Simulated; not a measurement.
## Band gap of BAs (honeycomb bilayer) from density functionals to GW

Wanted: a ladder of band gaps for BAs (honeycomb bilayer), cheapest first.

Calculated with an electronic-structure code; density functionals, hybrids and G0W0, plane waves, PAW.

In doubt: masses and optical values from hybrid runs of this build are listed as unsure (step 6), which bears on the screening that GW takes from such a start.

## Step 1: Starting point

The cell holds 4 atoms: 2 B and 2 As. Its edges and angles: a = 3.372 Å, b = 3.372 Å, c = 30.500 Å, α = 90.0°, β = 90.0°, γ = 120.0°. Regions: layer 1 (BAs-hc), 2 atoms (1 B and 1 As); layer 2 (BAs-hc), 2 atoms (1 B and 1 As). Vacuum lies along c.

The structure was relaxed with PBE-D3(BJ). The runs that relaxed it are not among those shown. The Coulomb interaction is cut off across the vacuum.

## Step 2: PBE on the 6×6×1 mesh

The cheap functional maps the bands first; the places of the edges decide which points the dearer methods must see.

This step: DFT, PBE, plane waves, PAW; PAW set soft_1.

File input.yaml:

```yaml
crystal:
  lattice:
    - [3.3724150749, 0.0, 0.0]
    - [-1.6862075375, 2.920597127, 0.0]
    - [0.0, 0.0, 30.5]
  atoms:
    - { symbol: B, position: [0.3333333333, 0.6666666667, 0.4401952518] }
    - { symbol: As, position: [0.6666666667, 0.3333333333, 0.4402614248] }
    - { symbol: B, position: [0.3333333333, 0.6666666667, 0.5598047482] }
    - { symbol: As, position: [0.0, 0.0, 0.5597385752] }
  periodic: [true, true, false]
kpoints:
  mp_grid: { grid: [6, 6, 1] }
  band_path:
    path:
      - [0, 0, 0]
      - [0.5, 0, 0]
      - [0.3333333333333, 0.3333333333333, 0]
      - [0, 0, 0]
    npoints: 10
hamiltonian:
  xc: pbe
  pseudopotentials: { kind: paw, paw: { folder: soft_1 } }
scf:
  occupations: { method: fermi_dirac, width: 0.02 }
  n_extra_bands: 5
output:
  eigenvalues: true
  write_density: true
  write_potential: true
  elf: true
  volumetric_format: npy
```

Launch:

```bash
$ dft run input.yaml --threads 4 --pin off --max-ram 17510MiB --backend cpu --events-out ev --progress --plain --runs-dir out
```

Numbers of over 12 decimals in the logs are rounded to 6 here.

What it wrote:

```text
scf.n_extra_bands = 5 over 18 filled bands (N_el = 36.0): the run solves 23 bands
Engine: dft, aarch64-unknown-linux-gnu
Pseudopotentials: kind: paw
Pseudopotential: B, paw, valence charge 3, recommended cutoff 420 eV (normal), soft_1/B.paw
Pseudopotential: As, paw, valence charge 15, recommended cutoff 420 eV (normal), soft_1/As.paw
Functional definition: PBE
  parameter kappa = 0.804
  parameter beta = 0.066725
  exchange = pbe_x(kappa = kappa, mu = beta*pi^2/3)
  correlation = pbe_c(beta = beta)
Crystal: 4 atoms, lattice volume = 300.409 Å³
Basis set: ecut = 420 eV, 5897 PW (Γ)
Bands: 23, of which v1, the nominal top of the filled ones, is band 18 counted from 1 (17 counted from 0)
Symmetry: 12 space group operations
Space group: P-3m1 (ITA 164), of the structure as read, at distance tolerance 6.7e-5 Å
k-points: 7 of 36
Non-local potential: B, projectors of the file, l = 0: 2, l = 1: 2, l = 2: 1
Non-local potential: As, projectors of the file, l = 0: 2, l = 1: 2, l = 2: 3, l = 3: 1
PAW form: soft (Blöchl's): semilocal exchange-correlation on the pseudo side does not see the compensation charge
PAW one-centre angular grid: B, 110 points (default); XC on 64 Gauss nodes
PAW one-centre angular grid: As, 590 points (default); XC on 64 Gauss nodes
Initial density: superposition of atomic densities (neutral atoms: chi_scale 0, normalization atom)
Initial wavefunctions: pseudopotential atomic-orbital guess
Functional: x = pbe(κ = 0.804, μ = 0.219515), c = pbe(β = 0.066725)
SCF iter   1: F=—  HF=-10023.902885 eV  |F-HF|=—  |Δ(HF+E_count)|=         —  Δρ=3.28e-2  dr2=4.43e0  ethr=3.10e-3  ⟨swp⟩=12.3  Hψ=1099  notcnv=0
preconditioner: auto → LDOS  [metal: Δε(μ)=0.000 eV  Ē_g=10.395 eV  σ=0.020 eV  W_gap=0.00  n_scr=18 (ndim 8)  ℏωp=8.6 eV  f_vac=0.729  D(μ)=2.78/eV (n_scr^D=12)  β→1.0]
SCF iter   2: F=—  HF=-10023.726224 eV  |F-HF|=—  |Δ(HF+E_count)|=   1.77e-1  Δρ=2.88e-2  dr2=3.58e0  ethr=3.10e-3  ⟨swp⟩=5.4  Hψ=412  notcnv=0  defer=6
preconditioner: auto → Resta (q_TF=auto, 1.916 Å⁻¹)  ε∞=1.7  [insulator: Δε(μ)=1.331 eV  Ē_g=10.111 eV  σ=0.020 eV  W_gap=1.00  n_scr=18 (ndim 8)  ℏωp=8.6 eV  f_vac=0.738  D(μ)=0.00/eV (n_scr^D=0)  ε∞_Penn≈1.7  vacuum switching on, ρ_ref=7.4e-3 e/Å³  β→0.5]
SCF iter   3: F=—  HF=-10022.631964 eV  |F-HF|=—  |Δ(HF+E_count)|=    1.09e0  Δρ=5.77e-3  dr2=6.57e-2  ethr=3.10e-3  ⟨swp⟩=4.0  Hψ=365  notcnv=0  defer=7
SCF iter   4: F=—  HF=-10022.635521 eV  |F-HF|=—  |Δ(HF+E_count)|=   3.56e-3  Δρ=1.49e-3  dr2=9.44e-3  ethr=1.82e-4  ⟨swp⟩=4.7  Hψ=398  notcnv=0  defer=6
SCF iter   5: F=—  HF=-10022.631507 eV  |F-HF|=—  |Δ(HF+E_count)|=   4.01e-3  Δρ=5.27e-4  dr2=1.15e-3  ethr=2.62e-5  ⟨swp⟩=3.1  Hψ=333  notcnv=0  defer=6
SCF iter   6: F=—  HF=-10022.631262 eV  |F-HF|=—  |Δ(HF+E_count)|=   2.45e-4  Δρ=1.64e-4  dr2=1.50e-4  ethr=3.19e-6  ⟨swp⟩=3.0  Hψ=273  notcnv=0  defer=6
SCF iter   7: F=—  HF=-10022.631262 eV  |F-HF|=—  |Δ(HF+E_count)|=   4.70e-7  Δρ=7.44e-5  dr2=2.84e-5  ethr=4.17e-7  ⟨swp⟩=3.0  Hψ=256  notcnv=0  defer=6
SCF iter   8: F=—  HF=-10022.631261 eV  |F-HF|=—  |Δ(HF+E_count)|=   5.55e-7  Δρ=1.42e-5  dr2=4.30e-7  ethr=7.88e-8  ⟨swp⟩=2.9  Hψ=272  notcnv=0  defer=6
SCF iter   9: F=—  HF=-10022.631262 eV  |F-HF|=—  |Δ(HF+E_count)|=   4.13e-7  Δρ=6.13e-6  dr2=1.66e-7  ethr=2.78e-10  ⟨swp⟩=15.0  Hψ=905  notcnv=0
SCF iter  10: F=-10022.631262 eV  HF=-10022.631262 eV  |F-HF|=6.00e-11  |Δ(HF+E_count)|=   4.05e-8  Δρ=7.08e-7  dr2=1.89e-9  ethr=2.78e-10  ⟨swp⟩=3.4  Hψ=316  notcnv=0
SCF 1 converged in 10 iterations: F = -10022.631262 eV  dr2 = 1.89e-9
[...]
NSCF: frozen V_eff on 31 k-points
WARN: The output density's exchange-correlation potential varies sharply where the density is thin. Do not read a vacuum level from v_tot or v_xc, or from such a field of the output density. On a cell that repeats whose density bears no net charge and no dipole along the vacuum's axis use v_es (v_loc + v_h of the components); under efield.dipole_correction with no amplitude use v_es + v_field, which holds any externa [...]
SCF converged after 10 iterations
Free energy (F): -10022.631262 eV
Harris-Foulkes:  -10022.631262 eV  (|F-HF|=6.00e-11)
Internal energy: -10022.631199 eV  (E = F + TS)
E sigma→0 (E₀):  -10022.631230 eV
Entropy (-TS):   -0.000063 eV (-0.016 meV/atom)
Fermi energy:    -4.846827 eV
--- Per-component energies (eV) ---
  E_band       = -984.592191
  E_kinetic    = 289.409961
  E_local      = -69729.922138  (includes V_loc(G=0)·N_el)
  E_nonlocal   = -768.127198
  E_hartree    = 34838.415134
  E_xc         = -203.837413
  E_vxc        = -221.233555  (∫ρ·V_xc dr)
  E_paw        = -4184.390268  (= ΣΔE_a)
  E_vpaw       = -231.544830  (= ΣTr[D̂ρ^β])
  E_aug_tail   = 0.000001  (compensation charges beyond the density's cutoff)
  E_ewald      = 29735.820722
  E_smearing   = -0.000063  (= −TS)
  E_closure    = -0.000000  (closes the sum)
  Σ components = -10022.631262   (vs F -10022.631262, Δ=0.00e0)
--- Band table (eV; the first three rows and the last of 7) ---
  k-point 0: bands = [... 14 lower, -6.4846, -6.4846, -6.4440, -6.4440, -1.2509 (-1.2510°), -1.0586 (-1.0588°), -1.0328 (-1.0328°), -0.5605, ... 1 higher]
  k-point 1: bands = [... 14 lower, -8.4304, -7.7692, -7.2101, -7.1264, -1.3570 (-1.3570°), -1.1307 (-1.1307°), -0.7029 (-0.7031°), -0.1143, ... 1 higher]
  k-point 2: bands = [... 14 lower, -8.2089, -8.1051, -7.8109, -6.6176, -2.2517, -2.1222, -1.8554, -1.2104, ... 1 higher]
  k-point 6: bands = [... 14 lower, -10.9728, -10.9728, -4.9865, -4.9865, -4.7210, -3.6626, 1.2281, 1.2281, ... 1 higher]
  ° read free of the cell's end (the report's vacuum.weakly_bound_levels)
```

The job ended after 2.9 s (4 threads of Arm Neoverse V1, shared host; peak memory 0.61 GiB).

This step gave:

```yaml
filled_bands: 18
gap: 0.2655 eV
valence_top_at: K
conduction_bottom_at: K
least_direct_gap: 0.2655 eV
cell_height: 30.50 Å
thickness_between_outer_atoms: 3.648 Å
ionisation_potential_top_face: 4.986 eV
electron_affinity_top_face: 4.721 eV
```

The gap is direct, at (0.333, 0.333, 0.000).

## Step 3: PBE+SOC on the 6×6×1 mesh

The many-body steps leave out spin-orbit coupling, so its effect is taken from a two-component run, with twice the bands.

This step: DFT, PBE with spin-orbit coupling, plane waves, PAW; PAW set soft_1.

input.yaml, the sections that differ from step 2:

```yaml
kpoints:
  mp_grid: { grid: [6, 6, 1] }
  band_path:
    path: [[0.0, 0.0, 0.0], [0.5, 0.0, 0.0], [0.3333333333, 0.3333333333, 0.0]]
    npoints: 1
hamiltonian:
  xc: pbe
  pseudopotentials: { kind: paw_fr, paw: { folder: soft_1 } }
scf:
  occupations: { method: fermi_dirac, width: 0.02 }
  n_extra_bands: 10
magnetization:
  noncollinear: true
  spin_orbit: true
# crystal, output: as in step 2
```

What it wrote:

```text
[...]
non-collinear run that drives no moment, with spin-orbit: no starting moment large enough to seed its density (crystal.atoms[].spin), no starting occupations that ask for one, no magnetisation constraint and no magnetic field, so the semilocal B_xc is pinned to zero
Crystal: 4 atoms, lattice volume = 300.409 Å³
Basis set: ecut = 420 eV, 5897 PW (Γ)
Bands: 46, of which v1, the nominal top of the filled ones, is band 36 counted from 1 (35 counted from 0)
Symmetry: 12 space group operations + 12 with time reversal
[...]
k-points: 7 of 36
Projection manifold: j_resolved (fully-relativistic pseudo-atomic orbitals)
[...]
SCF iter   1: F=—  HF=-10024.152047 eV  |F-HF|=—  |Δ(HF+E_count)|=         —  Δρ=3.27e-2  dr2=4.39e0  dr2_m=0.00e0 (ungated)  ethr=3.10e-3  |M|=0.00e0 ∫|m|=0.00e0 μB  |m|>n=0.0e0 m-floor=0.0e0 τ_xc=0.0e0  β_m=1.00  ⟨swp⟩=18.1  Hψ=1266  notcnv=0
[...]
site 2: m = (+0.0000, +0.0000, +0.0000) μB, |m| = 0.0000 μB  (R = 0.80 Å)
  site 3: m = (+0.0000, +0.0000, +0.0000) μB, |m| = 0.0000 μB  (R = 0.80 Å)
Free energy (F): -10022.883947 eV
[...]
Internal energy: -10022.883886 eV  (E = F + TS)
E sigma→0 (E₀):  -10022.883917 eV
Entropy (-TS):   -0.000061 eV (-0.015 meV/atom)
Fermi energy:    -4.846991 eV
[...]
--- Band table (eV; the first three rows and the last of 7) ---
  k-point 0: bands = [... 32 lower, -6.4140, -6.4140, -6.3717, -6.3717, -1.2499 (-1.2500°), -1.2499 (-1.2500°), -1.0571 (-1.0573°), -1.0571 (-1.0573°), ... 6 higher]
  k-point 1: bands = [... 32 lower, -7.2043, -7.2043, -7.1215, -7.1215, -1.3559 (-1.3559°), -1.3559 (-1.3559°), -1.1297 (-1.1297°), -1.1297 (-1.1297°), ... 6 higher]
  k-point 2: bands = [... 32 lower, -7.8012, -7.8012, -6.6152, -6.6152, -2.2509, -2.2509, -2.1225, -2.1225, ... 6 higher]
  k-point 6: bands = [... 32 lower, -4.9880, -4.9880, -4.9867, -4.9867, -4.7205, -4.7205, -3.6622, -3.6622, ... 6 higher]
  ° read free of the cell's end (the report's vacuum.weakly_bound_levels)
[key lines of the parts left out:]
SCF converged after 9 iterations
Magnetization: |M| = 0.0000 μB,  M = (+0.0000, +0.0000, +0.0000) μB
```

It took 12 s on 4 threads; peak memory 1.3 GiB.

Numbers from this step:

* gap: 0.2662 eV
* valence top at: K
* conduction bottom at: K
* least direct gap: 0.2662 eV
* cell height: 30.50 Å
* thickness between outer atoms: 3.648 Å
* ionisation potential (top face): 4.987 eV
* electron affinity (top face): 4.720 eV

The gap is that of PBE.

## Step 4: HSE06 on the 6×6×1 mesh

HSE06 mixes in a quarter of exact exchange at short range. Exchange couples all pairs of k points, which makes a full band path dear, so levels are read on the mesh and at chosen points.

This step: DFT, HSE06, plane waves, PAW; PAW set soft_1.

input.yaml, the sections that differ from step 3:

```yaml
hamiltonian:
  xc: hse06
  pseudopotentials: { kind: paw, paw: { folder: soft_1 } }
scf:
  occupations: { method: fixed }
  n_extra_bands: 5
output:
  eigenvalues: true
# crystal, kpoints: as in step 3
# magnetization: removed
```

What it wrote:

```text
[...]
davidson cushion auto → on  (no smearing: the cushion is to keep the highest requested band from converging to the state above it; pin scf.eigensolver.cushion to override)
Crystal: 4 atoms, lattice volume = 300.409 Å³
Basis set: ecut = 420 eV, 5897 PW (Γ)
Bands: 23, of which v1, the nominal top of the filled ones, is band 18 counted from 1 (17 counted from 0)
Symmetry: 12 space group operations
[...]
k-points: 7 of 36
[...]
k-point 0: bands = [... 14 lower, -7.1651, -7.1651, -7.1204, -7.1204, -1.0511, -0.5062, -0.4898, -0.3239, ... 1 higher]
  k-point 1: bands = [... 14 lower, -9.2483, -8.5022, -7.9407, -7.8496, -0.9023, -0.6381, -0.5451, 0.0142, ... 1 higher]
  k-point 2: bands = [... 14 lower, -9.0310, -8.9169, -8.5001, -7.1626, -1.8823, -1.7802, -1.4596, -0.7617, ... 1 higher]
  k-point 6: bands = [... 14 lower, -12.0219, -12.0219, -5.3114, -5.3114, -4.6766, -3.4634, 1.6116, 1.6116, ... 1 higher]
  the weakly bound empty levels are not read free of the cell's end (exact_exchange)
[key lines of the parts left out:]
Free energy (F): -10025.193618 eV
Fermi energy:    -5.311426 eV
```

Run time: 55 s. Hardware: 4 threads; peak memory 3.8 GiB; 3.4 min of CPU time.

This step gave:

```yaml
gap: 0.6348 eV
valence_top_at: K
conduction_bottom_at: K
least_direct_gap: 0.6348 eV
ionisation_potential_top_face: 5.311 eV
electron_affinity_top_face: 4.677 eV
```

The gap stands +0.37 eV against PBE.

## Step 5: G0W0@PBE, 6×6×1 mesh, 443 empty bands, screening to 75 eV, PAW set soft_1 files

Now the one-shot GW correction: screening in the RPA, then the self-energy of the levels asked for. This step takes PAW set soft_1 files.

This step: G0W0 on PBE, plane waves, PAW; PAW set soft_1.

Changes to input.yaml since step 4:

```diff
@@ -13,7 +13,4 @@
   mp_grid: { grid: [6, 6, 1] }
-  band_path:
-    path: [[0.0, 0.0, 0.0], [0.5, 0.0, 0.0], [0.3333333333, 0.3333333333, 0.0]]
-    npoints: 1
 hamiltonian:
-  xc: hse06
+  xc: pbe
   pseudopotentials: { kind: paw, paw: { folder: soft_1 } }
@@ -21,4 +18,8 @@
   occupations: { method: fixed }
-  n_extra_bands: 5
-output:
-  eigenvalues: true
+  convergence: { dr2_threshold: 1.0e-10 }
+gw:
+  n_empty_bands: 443
+  ecut_chi: 75.0
+  qp_bands: [v2, c2]
+  qp_kpoints: band_edges
+  screening: { model: contour_deformation }
```

What it wrote:

```text
[...]
Crystal: 4 atoms, lattice volume = 300.409 Å³
Basis set: ecut = 420 eV, 5897 PW (Γ)
Bands: 22, of which v1, the nominal top of the filled ones, is band 18 counted from 1 (17 counted from 0)
Symmetry: 12 space group operations
[...]
k-points: 7 of 36
[...]
5    20     -2.7409    -7.9893    -4.0268   -12.0752  0.5864    -2.6816    -2.6820  root ?
     6    17     -4.9864   -13.6723     0.8197   -12.7103  0.6125    -5.1331    -5.1287  root
     6    18     -4.9864   -13.6723     0.8197   -12.7103  0.6125    -5.1331    -5.1287  root
     6    19     -4.7211    -7.7756    -3.0553   -10.8466  0.6203    -4.7054    -4.7054  root
     6    20     -3.6627    -7.7163    -3.7330   -11.5295  0.7244    -3.5924    -3.5825  root
[key lines of the parts left out:]
SCF converged after 10 iterations
Free energy (F): -10022.631253 eV
Fermi energy:    -4.986431 eV
```

It took 2.4 min on 4 threads; peak memory 2.6 GiB; 9.4 min of CPU time.

This step gave:

- bands summed: 461
- plane waves in the screening matrix: 469
- G0W0 gap on the mesh: 0.4233 eV
- k of the valence top: 0.3333, 0.3333, 0
- k of the conduction bottom: 0.3333, 0.3333, 0
- starting gap on the mesh: 0.2653 eV
- least direct G0W0 gap on the computed points: 0.4233 eV

The gap on the mesh goes from 0.27 eV to 0.42 eV, a correction of +0.16 eV. Between the two edge states, bare exchange in place of the xc potential would open the gap by 4.03 eV, and correlation takes back 3.88 eV.

## Step 6: G0W0@HSE06, 6×6×1 mesh, 205 empty bands, screening to 45 eV, PAW set soft_1 files

One-shot GW remembers its start. Another functional's orbitals and levels show by how much. Bands and cutoff are not those of the step before, so part of the change comes from them.

This step: G0W0 on HSE06, plane waves, PAW; PAW set soft_1.

Changes to input.yaml since step 5:

```diff
@@ -14,3 +14,3 @@
 hamiltonian:
-  xc: pbe
+  xc: hse06
   pseudopotentials: { kind: paw, paw: { folder: soft_1 } }
@@ -18,6 +18,5 @@
   occupations: { method: fixed }
-  convergence: { dr2_threshold: 1.0e-10 }
 gw:
-  n_empty_bands: 443
-  ecut_chi: 75.0
+  n_empty_bands: 205
+  ecut_chi: 45
   qp_bands: [v2, c2]
```

What it wrote:

```text
[...]
Crystal: 4 atoms, lattice volume = 300.409 Å³
Basis set: ecut = 420 eV, 5897 PW (Γ)
Bands: 22, of which v1, the nominal top of the filled ones, is band 18 counted from 1 (17 counted from 0)
Symmetry: 12 space group operations
[...]
k-points: 7 of 36
[...]
SCF iter   8: F=-10022.629654 eV  HF=-10022.629654 eV  |F-HF|=3.23e-8  |Δ(HF+E_count)|=   6.92e-7  Δρ=9.62e-6  dr2=1.67e-7  ethr=2.76e-8  ⟨swp⟩=3.6  Hψ=430  notcnv=0
[...]
5    19     -3.1570    -7.4685    -3.3345   -10.9627  0.6486    -2.9940    -2.9974  root
     5    20     -2.4862    -7.6742    -3.6300   -11.4486  0.5953    -2.3351    -2.3418  root ?
     6    17     -5.3114   -13.6778     0.9615   -12.8855  0.6523    -5.1455    -5.1422  root
     6    18     -5.3114   -13.6778     0.9615   -12.8855  0.6523    -5.1455    -5.1422  root
     6    19     -4.6766    -7.4817    -2.8457   -10.5060  0.6562    -4.4940    -4.4981  root
     6    20     -3.4634    -7.4315    -3.3416   -11.0246  1.0498    -2.9208    -3.2119  root ?
[key lines of the parts left out:]
Free energy (F): -10025.193618 eV
Fermi energy:    -5.311407 eV
```

Wall time 3.6 min (4 threads); peak memory 6.3 GiB; 13 min of CPU time.

This step gave:

```
bands summed                                 : 223
plane waves in the screening matrix          : 195
G0W0 gap on the mesh                         : 0.6441 eV
k of the valence top                         : 0.3333, 0.3333, 0
k of the conduction bottom                   : 0.3333, 0.3333, 0
starting gap on the mesh                     : 0.6348 eV
least direct G0W0 gap on the computed points : 0.6441 eV
```

Against the run with 6×6×1 mesh, 443 empty bands, screening to 75 eV, PAW set soft_1 files on PBE, the gap moves by +0.22 eV, while the start moved by +0.37 eV.

## Step 7: All levels together

Times are wall times on 4 threads of Arm Neoverse V1, shared host, good to a factor of about two. G0W0 rows are gaps on the mesh, lowered by the amount that the mesh misses the start's edges, a rough step that assumes the same correction there, and left as they are where G0W0 moved an edge. Each GW time includes its own self-consistent start, and the row with a band path holds that path's cost.

```csv
level,mesh,"empty bands, cutoff",gap (eV),least direct gap (eV),time
PBE,6×6×1,-,0.27,0.27,2.9 s
PBE+SOC,6×6×1,-,0.27,0.27,12 s
HSE06,6×6×1,-,0.63,0.63,55 s
G0W0@PBE,6×6×1,"443, 75 eV",0.42,-,2.4 min
G0W0@HSE06,6×6×1,"205, 45 eV",0.64,-,3.6 min
```

## Step 8: Results

* PBE: 0.27 eV
* PBE+SOC: 0.27 eV
* HSE06: 0.63 eV
* G0W0@PBE: 0.42 eV (461 bands)
* G0W0@HSE06: 0.64 eV (223 bands)
* how G0W0 is read: gap on the mesh, lowered by the amount that the mesh misses the start's edges, a rough step that assumes the same correction there
* known limits: not at the basis limit; coarse mesh for a sheet; no spin-orbit coupling

In words: The lowest rung within 0.25 eV of G0W0@PBE is PBE (0.27 eV). Of the functionals, PBE lies nearest G0W0@PBE (−0.16 eV), at 0.020 times its time. The G0W0 values span 0.22 eV over their starting points, which themselves span 0.37 eV; the highest and lowest are at different counts of bands, so the spread is not like for like. Spin-orbit coupling changes the PBE gap by +0.001 eV; only rows marked SOC hold it. The G0W0 rows differ in bands and cutoff, so their differences hold a basis part of either sign. Bands and cutoff are finite, so the gap is not at the basis limit. The miss can reach some tenths of an eV and take either sign; the mesh is an error of its own. The mesh in the plane is coarse for a sheet; gap and any exciton binding can still move on denser ones.

[Paths, hosts, dates, memory and timing lines, banners, echoed tables and standing remarks are left out of the program output.]

[Logs are printed without paths, hosts, clocks, repeated set-up lines and the standing remarks that a program may print on its own settings, such as how far it seeks lower states.]

[Runs of the session that timed out or met a known fault of the program may be left out.]

[Cells called generated may have been cut or substituted from an entry of the Crystallography Open Database or the Materials Project.]

[Hosts, paths, dates, database ids (printed as entryN), source tags and the programs' standing remarks are cut or masked in the printed files.]
